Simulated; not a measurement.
# Ag(111) / 3.5 Å vacuum / Cd(0001) under bias, part 2 of 2

How does Ag(111) / 3.5 Å vacuum / Cd(0001) conduct as the bias rises, and where does the voltage fall?

unnamed code; plane-wave DFT, PBE, PAW files; density and current solved under bias between two reservoirs (Landauer), atoms on ideal sites; PAW set soft_1 (the session's first sound run).

So far. Step 2 (The bias sweep): The biased cycles converged, and the potential of a lead differs from one period to the next by at most 278 meV, more than the few hundredths of an eV wanted.

## (4) The same junction, with changed settings

The run is repeated with changed settings as a check of sensitivity.

This step: plane-wave DFT, PBE, PAW files; density and current solved under bias between two reservoirs (Landauer), atoms on ideal sites; changed: output.current_voltage.fermi_cutoff = 16, output.current_voltage.bias = [0.8, -1, 1.2]; PAW set soft_1.

File input.yaml:

```yaml
crystal:
  lattice:
    - [2.8893797293, 0.0, 0.0]
    - [-1.4446898646, 2.5022762467, 0.0]
    - [0.0, 0.0, 64.9757672435]
  atoms:
    - { symbol: Ag, position: [0.0, 0.0, 0.1077324716] }
    - { symbol: Ag, position: [0.3333333333, 0.6666666667, 0.1440409104] }
    - { symbol: Ag, position: [0.6666666667, 0.3333333333, 0.1803493493] }
    - { symbol: Ag, position: [0.0, 0.0, 0.2166577881] }
    - { symbol: Ag, position: [0.3333333333, 0.6666666667, 0.2529662269] }
    - { symbol: Ag, position: [0.6666666667, 0.3333333333, 0.2892746657] }
    - { symbol: Ag, position: [0.0, 0.0, 0.3255831046] }
    - { symbol: Ag, position: [0.3333333333, 0.6666666667, 0.3618915434] }
    - { symbol: Ag, position: [0.6666666667, 0.3333333333, 0.3981999822] }
    - { symbol: Ag, position: [0.0, 0.0, 0.434508421] }
    - { symbol: Ag, position: [0.3333333333, 0.6666666667, 0.4708168598] }
    - { symbol: Cd, position: [0.3333333333, 0.6666666667, 0.5246830957] }
    - { symbol: Cd, position: [0.6666666667, 0.3333333333, 0.5706311497] }
    - { symbol: Cd, position: [0.3333333333, 0.6666666667, 0.6165792038] }
    - { symbol: Cd, position: [0.6666666667, 0.3333333333, 0.6625272579] }
    - { symbol: Cd, position: [0.3333333333, 0.6666666667, 0.708475312] }
    - { symbol: Cd, position: [0.6666666667, 0.3333333333, 0.7544233661] }
    - { symbol: Cd, position: [0.3333333333, 0.6666666667, 0.8003714202] }
    - { symbol: Cd, position: [0.6666666667, 0.3333333333, 0.8463194743] }
    - { symbol: Cd, position: [0.3333333333, 0.6666666667, 0.8922675284] }
kpoints:
  mp_grid: { grid: [8, 8, 1] }
hamiltonian:
  xc: pbe
  pseudopotentials: { kind: paw, paw: { folder: soft_1 } }
scf:
  occupations: { method: fermi_dirac, width: 0.1 }
  max_iter: 80
output:
  current_voltage:
    leads: [[4, 5], [14, 16]]
    bias: [0.8, -1, 1.2]
    kmesh: [16, 16]
    de: 0.036
    electrode_ends: [10, 11]
    fermi_cutoff: 16
  write_potential: true
  write_density: true
  volumetric_format: npy
```

The run is started by

```bash
$ dft run input.yaml --threads 4 --pin off --max-ram 15360MiB --backend cpu --events-out ev --progress --plain --runs-dir out
```

Numbers of over 12 decimals in the logs are rounded to 6 here.

Log:

```text
[...]
Crystal: 20 atoms, lattice volume = 469.777 Å³
Basis set: ecut = 420 eV, 9157 PW (Γ)
Bands: 234, of which v1, the nominal top of the filled ones, is band 195 counted from 1 (194 counted from 0)
Symmetry: 6 space group operations
[...]
k-points: 10 of 64 (time reversal used)
[...]
SCF iter   1: F=—  HF=-157789.989792 eV  |F-HF|=—  |Δ(HF+E_count)|=         —  Δρ=4.50e-2  dr2=2.20e2  ethr=3.10e-3  ⟨swp⟩=5.8  Hψ=7827  notcnv=0  defer=84
[...]
SCF iter  10: F=-157786.161683 eV  HF=-157786.161683 eV  |F-HF|=5.01e-8  |Δ(HF+E_count)|=   6.55e-9  Δρ=1.31e-6  dr2=5.69e-8  ethr=2.57e-11  ⟨swp⟩=13.5  Hψ=10130  notcnv=0
SCF 1 converged in 10 iterations: F = -157786.161683 eV  dr2 = 5.69e-8
[...]
bias +0 V, iteration  1: dr2 1.29e-1 eV, mean Fermi level 12.1943 eV
bias +0 V, iteration  2: dr2 7.70e-4 eV, mean Fermi level 12.1938 eV
bias +0 V, iteration  3: dr2 3.94e-4 eV, mean Fermi level 12.1960 eV
bias +0 V, iteration  4: dr2 1.72e-5 eV, mean Fermi level 12.1955 eV
bias +0 V, iteration  5: dr2 1.41e-6 eV, mean Fermi level 12.1959 eV
bias +0 V, iteration  6: dr2 4.22e-7 eV, mean Fermi level 12.1961 eV
bias +0 V, iteration  7: dr2 2.25e-8 eV, mean Fermi level 12.1961 eV
bias +0.8 V, iteration  1: dr2 1.14e2 eV, mean Fermi level 12.2212 eV
bias +0.8 V, iteration  2: dr2 3.28e1 eV, mean Fermi level 12.2108 eV
bias +0.8 V, iteration  3: dr2 6.95e-1 eV, mean Fermi level 12.1912 eV
bias +0.8 V, iteration  4: dr2 3.67e-2 eV, mean Fermi level 12.1975 eV
bias +0.8 V, iteration  5: dr2 8.49e-3 eV, mean Fermi level 12.1961 eV
bias +0.8 V, iteration  6: dr2 8.72e-4 eV, mean Fermi level 12.1969 eV
bias +0.8 V, iteration  7: dr2 2.17e-5 eV, mean Fermi level 12.1967 eV
bias +0.8 V, iteration  8: dr2 5.77e-6 eV, mean Fermi level 12.1969 eV
bias +0.8 V, iteration  9: dr2 5.80e-7 eV, mean Fermi level 12.1969 eV
bias +0.8 V, iteration 10: dr2 4.59e-8 eV, mean Fermi level 12.1969 eV
bias -1 V, iteration  1: dr2 7.81e-1 eV, mean Fermi level 12.1935 eV
bias -1 V, iteration  2: dr2 9.94e-3 eV, mean Fermi level 12.1982 eV
bias -1 V, iteration  3: dr2 1.36e-3 eV, mean Fermi level 12.1981 eV
bias -1 V, iteration  4: dr2 2.09e-4 eV, mean Fermi level 12.1989 eV
bias -1 V, iteration  5: dr2 1.03e-5 eV, mean Fermi level 12.1986 eV
bias -1 V, iteration  6: dr2 1.82e-6 eV, mean Fermi level 12.1987 eV
bias -1 V, iteration  7: dr2 2.37e-7 eV, mean Fermi level 12.1987 eV
bias -1 V, iteration  8: dr2 6.38e-9 eV, mean Fermi level 12.1987 eV
bias +1.2 V, iteration  1: dr2 8.35e-1 eV, mean Fermi level 12.2010 eV
bias +1.2 V, iteration  2: dr2 1.20e-1 eV, mean Fermi level 12.1928 eV
bias +1.2 V, iteration  3: dr2 7.55e-3 eV, mean Fermi level 12.1962 eV
bias +1.2 V, iteration  4: dr2 2.03e-3 eV, mean Fermi level 12.1964 eV
bias +1.2 V, iteration  5: dr2 1.06e-3 eV, mean Fermi level 12.1983 eV
bias +1.2 V, iteration  6: dr2 5.78e-5 eV, mean Fermi level 12.1977 eV
bias +1.2 V, iteration  7: dr2 9.16e-6 eV, mean Fermi level 12.1978 eV
bias +1.2 V, iteration  8: dr2 1.82e-6 eV, mean Fermi level 12.1978 eV
bias +1.2 V, iteration  9: dr2 2.40e-7 eV, mean Fermi level 12.1979 eV
bias +1.2 V, iteration 10: dr2 3.31e-8 eV, mean Fermi level 12.1979 eV
transmission: 87 of 870 steps passed
transmission: 174 of 870 steps passed
[...]
transmission: 870 of 870 steps passed
[...]
SCF converged after 10 iterations
Free energy (F): -157786.161683 eV
[...]
Internal energy: -157785.909559 eV  (E = F + TS)
E sigma→0 (E₀):  -157786.035621 eV
Entropy (-TS):   -0.252125 eV (-12.606 meV/atom)
Fermi energy:    12.193885 eV
[...]
--- Band table (eV; the first three rows and the last of 10) ---
  k-point 0: bands = [... 191 lower, 9.0862, 9.0862, 9.1952, 9.1952, 9.2659, 9.2659, 9.3264, 9.9277, ... 35 higher]
  k-point 1: bands = [... 191 lower, 9.1016, 9.1045, 9.2130, 9.2856, 9.5155, 9.8420, 10.1907, 10.6590, ... 35 higher]
  k-point 2: bands = [... 191 lower, 9.2474, 9.3261, 9.3289, 9.9173, 10.6141, 11.2864, 11.5256, 12.0779, ... 35 higher]
  k-point 9: bands = [... 191 lower, 13.7936, 14.2196, 14.3122, 14.4465, 14.4522, 14.5030, 14.5389, 14.6640, ... 35 higher]
--- Current–voltage curve ---
[...]
electrodes : end at 30.59 and 34.09 Å
  density    : 255 bands, filled at a thermal energy of 1.000e-1 eV; current at 300 K
[...]
-1    -2.3146e-5          -2.6913e-5           -2.3143e-5       2.1150e-9     -0.711          -1.11e-2           67.2   8
[...]
At 0 V the conductance is 2.4312e-5 S, 3.3627e14 S/m².
```

It took 4.3 min on 4 threads of Intel Xeon Platinum 8375C at 2.90GHz (Ice Lake), shared host; peak memory 3 GiB; 16 min of CPU time.

This step gave:

```yaml
current_at_0p8_v: 1.99e-5 A
voltage_drop_at_0p8_v: 0.6484 V
current_at_minus_1_v: -2.31e-5 A
voltage_drop_at_minus_1_v: -0.7113 V
current_at_1p2_v: 3.18e-5 A
voltage_drop_at_1p2_v: 0.9506 V
i_v_at_the_lowest_positive_bias_per_cell: 0.3218 G₀
```

Cell area 7.230 Å². Table of current through one cell, I by bias:

| bias (V) | current through one cell, I (μA) |
| --- | --- |
| -1.000 | -23.1 |
| 0.000 | 0 |
| 0.800 | 19.9 |
| 1.200 | 31.8 |

Curves for up to five of the biases; the window between the two Fermi levels is ±V/2. The transmission per spin, zone mean by energy, zero at the mean Fermi level; read off at these points:

| energy (eV) | 0 V | 0.8 V | -1 V | 1.2 V |
| --- | --- | --- | --- | --- |
| -1.044 | - | - | - | 0.230 |
| -0.936 | - | - | 0.263 | 0.240 |
| -0.828 | - | 0.245 | 0.270 | 0.258 |
| -0.720 | - | 0.261 | 0.289 | 0.266 |
| -0.612 | - | 0.267 | 0.315 | 0.271 |
| -0.540 | - | 0.271 | 0.321 | 0.274 |
| -0.432 | 0.281 | 0.276 | 0.318 | 0.287 |
| -0.324 | 0.300 | 0.286 | 0.285 | 0.293 |
| -0.216 | 0.313 | 0.294 | 0.294 | 0.304 |
| -0.108 | 0.317 | 0.305 | 0.302 | 0.327 |
| 0.000 | 0.314 | 0.318 | 0.309 | 0.340 |
| 0.072 | 0.318 | 0.332 | 0.308 | 0.343 |
| 0.108 | 0.316 | 0.336 | 0.308 | 0.346 |
| 0.216 | 0.306 | 0.344 | 0.298 | 0.381 |
| 0.324 | 0.313 | 0.365 | 0.295 | 0.396 |
| 0.360 | 0.326 | 0.377 | 0.302 | 0.399 |
| 0.432 | 0.325 | 0.389 | 0.294 | 0.407 |
| 0.540 | - | 0.397 | 0.286 | 0.409 |
| 0.612 | - | 0.418 | 0.297 | 0.416 |
| 0.720 | - | 0.410 | 0.316 | 0.439 |
| 0.828 | - | 0.432 | 0.322 | 0.426 |
| 0.936 | - | - | 0.326 | 0.426 |
| 1.044 | - | - | - | 0.441 |

Open channels of the leads at 0 V, zone mean against energy, zero at the Fermi level:

| energy (eV) | channels left | channels right |
| --- | --- | --- |
| -0.432 | 0.777 | 0.566 |
| -0.396 | 0.824 | 0.566 |
| -0.360 | 0.832 | 0.566 |
| -0.324 | 0.832 | 0.566 |
| -0.288 | 0.832 | 0.590 |
| -0.252 | 0.832 | 0.590 |
| -0.216 | 0.832 | 0.590 |
| -0.180 | 0.832 | 0.613 |
| -0.144 | 0.832 | 0.613 |
| -0.108 | 0.832 | 0.613 |
| -0.072 | 0.832 | 0.613 |
| -0.036 | 0.809 | 0.613 |
| 0.000 | 0.809 | 0.637 |
| 0.036 | 0.809 | 0.684 |
| 0.072 | 0.809 | 0.590 |
| 0.108 | 0.809 | 0.590 |
| 0.144 | 0.809 | 0.543 |
| 0.180 | 0.809 | 0.543 |
| 0.216 | 0.809 | 0.543 |
| 0.252 | 0.809 | 0.566 |
| 0.288 | 0.809 | 0.566 |
| 0.324 | 0.809 | 0.566 |
| 0.360 | 0.809 | 0.613 |
| 0.396 | 0.809 | 0.590 |
| 0.432 | 0.809 | 0.543 |

Table of Hartree potential energy less that at 0 V, planar mean by z:

| z (Å) | 0.8 V (eV) | -1 V (eV) | 1.2 V (eV) |
| --- | --- | --- | --- |
| 0 | -0.00989 | -0.0135 | -0.0051 |
| 2 | 0.137 | -0.192 | 0.218 |
| 4 | 0.282 | -0.368 | 0.439 |
| 6 | 0.390 | -0.491 | 0.598 |
| 8 | 0.396 | -0.492 | 0.600 |
| 10 | 0.391 | -0.480 | 0.589 |
| 12 | 0.378 | -0.469 | 0.567 |
| 14 | 0.370 | -0.450 | 0.552 |
| 16 | 0.348 | -0.418 | 0.519 |
| 18 | 0.319 | -0.373 | 0.466 |
| 20 | 0.312 | -0.361 | 0.455 |
| 22 | 0.311 | -0.350 | 0.455 |
| 24 | 0.316 | -0.349 | 0.460 |
| 26 | 0.311 | -0.371 | 0.443 |
| 28 | 0.368 | -0.404 | 0.531 |
| 30 | 0.276 | -0.292 | 0.417 |
| 32 | 0.133 | -0.0919 | 0.196 |
| 34 | -0.171 | 0.234 | -0.291 |
| 36 | -0.287 | 0.351 | -0.420 |
| 38 | -0.311 | 0.345 | -0.462 |
| 40 | -0.376 | 0.356 | -0.562 |
| 42 | -0.313 | 0.352 | -0.454 |
| 44 | -0.318 | 0.356 | -0.464 |
| 46 | -0.365 | 0.426 | -0.536 |
| 48 | -0.345 | 0.423 | -0.510 |
| 50 | -0.353 | 0.427 | -0.523 |
| 52 | -0.383 | 0.483 | -0.569 |
| 54 | -0.385 | 0.487 | -0.577 |
| 56 | -0.389 | 0.498 | -0.584 |
| 58 | -0.388 | 0.487 | -0.584 |
| 60 | -0.358 | 0.424 | -0.539 |
| 62 | -0.227 | 0.253 | -0.335 |
| 64 | -0.0810 | 0.0739 | -0.114 |

The conductance at 0 V is unchanged within 0.05 %.

## (5) What came out

```json
{"conductance at 0 V": "3.4e14 S/m²", "current density at -0.6 V": "-1.98e14 A/m²", "current density at -0.3 V": "-1.00e14 A/m²", "current density at 0.3 V": "1.01e14 A/m²", "current density at 0.6 V": "2.03e14 A/m²", "voltage drop at 0.6 V": "0.485 V"}
```

What this shows: The junction passes 2.0e14 A/m² at 0.6 V and has a conductance of 3.4e14 S/m² at 0 V. With 0.31 G0 per surface cell the junction lies between tunnelling and contact. 80.8 % of the bias falls between the cuts in the two leads at 0.6 V, the rest at the reservoirs. From 0.3 to 0.6 V in size, I/V changes by a factor of 1.00 on the positive branch (near linear) and 0.99 on the negative one (near linear). At ±0.6 V the two directions differ by 2.5 % (20 % on the half mesh), too little to show a rectification. The leads' potential fails to repeat by up to 278 meV, more than the few hundredths of an eV wanted. On every other k-point the current differs by up to 17 % (at -0.6 V), so the mesh isn't converged. Cd(0001) is compressed by 3.0 % in plane to fit Ag(111), at its own atomic volume.

[Logs are printed without paths, hosts, clocks, repeated set-up lines and the standing remarks that a program may print on its own settings, such as how far it seeks lower states.]

[Hosts, paths, dates, database ids (printed as entryN), source tags and the programs' standing remarks are cut or masked in the printed files.]
